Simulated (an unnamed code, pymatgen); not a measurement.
# An unknown phase: cell and symmetry from its lines

Radiation: neutrons of λ = 1.909 Å (absorption by B left out). One phase. Its formula is BiB2.

Calculated pattern (pymatgen): kinematic powder neutron diffraction, constant wavelength, bound coherent scattering lengths of natural elements, Lorentz factor 1/(sin² θ cos θ), nuclear scattering alone, isotropic B of 0.95 Å² (Bi) and 2.29 Å² (B). Listed are lines of intensity 0.5 or more between 5° and 150°.

2θ in degrees (relative intensity): 23.103 (1.3), 40.444 (4.4), 47.090 (100), 47.219 (31), 63.880 (4.4), 73.552 (40), 87.468 (1.6), 87.751 (33), 92.064 (31), 92.158 (55), 106.058 (3.1), 106.451 (7.7), 121.477 (3.2), 132.274 (3.6), 132.658 (26), 138.841 (55)

**Task.** Index the lines, give the cell and say what the absences tell of the space group.

A cell with hexagonal axes accounts for every line: 1/d² = 4(h² + hk + k²)/(3a²) + l²/c². Least squares over the listed lines gives 4/(3a²) = 0.131139 and 1/c² = 0.044014 Å⁻².

| 2θ (°) | 1/d² obs | hkl | 1/d² calc |
| --- | --- | --- | --- |
| 23.103 | 0.04401 | 001 | 0.04401 |
| 40.444 | 0.13114 | 100 | 0.13114 |
| 47.090 | 0.17515 | 101 | 0.17515 |
| 47.219 | 0.17606 | 002 | 0.17606 |
| 63.880 | 0.30719 | 102 | 0.30720 |
| 73.552 | 0.39341 | 110 | 0.39342 |
| 87.468 | 0.52456 | 200 | 0.52456 |
| 87.751 | 0.52727 | 103 | 0.52727 |
| 92.064 | 0.56857 | 201 | 0.56857 |
| 92.158 | 0.56947 | 112 | 0.56947 |
| 106.058 | 0.70061 | 202 | 0.70061 |
| 106.451 | 0.70422 | 004 | 0.70423 |
| 121.477 | 0.83537 | 104 | 0.83537 |
| 132.274 | 0.91797 | 210 | 0.91798 |
| 132.658 | 0.92069 | 203 | 0.92068 |
| 138.841 | 0.96199 | 211 | 0.96199 |

Cell: a = 3.1886 Å, c = 4.7665 Å; volume 42.0 Å³.

In the true structure no condition holds for general hkl: the lattice is primitive. The space group sets no further condition on zones or rows. Absences alone leave P3, P-3, P312, P321, P3m1, P31m, P-31m, P-3m1, P6, P-6, P6/m, P622, P6mm, P-6m2, P-62m and P6/mmm; intensities must choose among them.

In the model, 1 formula unit of BiB2 fills the cell, 14.0 Å³ a site, density 9.12 g/cm³.

The structure behind the pattern is BiB2 in P6/mmm (no. 191):

| site | atom | x | y | z |
| --- | --- | --- | --- | --- |
| 1a | Bi | 0 | 0 | 0 |
| 2d | B | 2/3 | 1/3 | 1/2 |

The structure is made up (other elements in a known structure type) and was relaxed with DFT (PBE) in that symmetry; it need not be stable.

Measured cost of the runs behind these results (BiB2), all on 4 threads of Arm Neoverse V2, shared host:

| program | run | level | atoms | k-mesh | cutoff | wall time |
| --- | --- | --- | --- | --- | --- | --- |
| pymatgen | neutron powder pattern | – | – | – | – | 1.2 s |
| unnamed code | cell relaxation | PBE | 3 | 8×8×7 | 420 eV | 5.3 s |

[A formula made up here can match a known compound.]
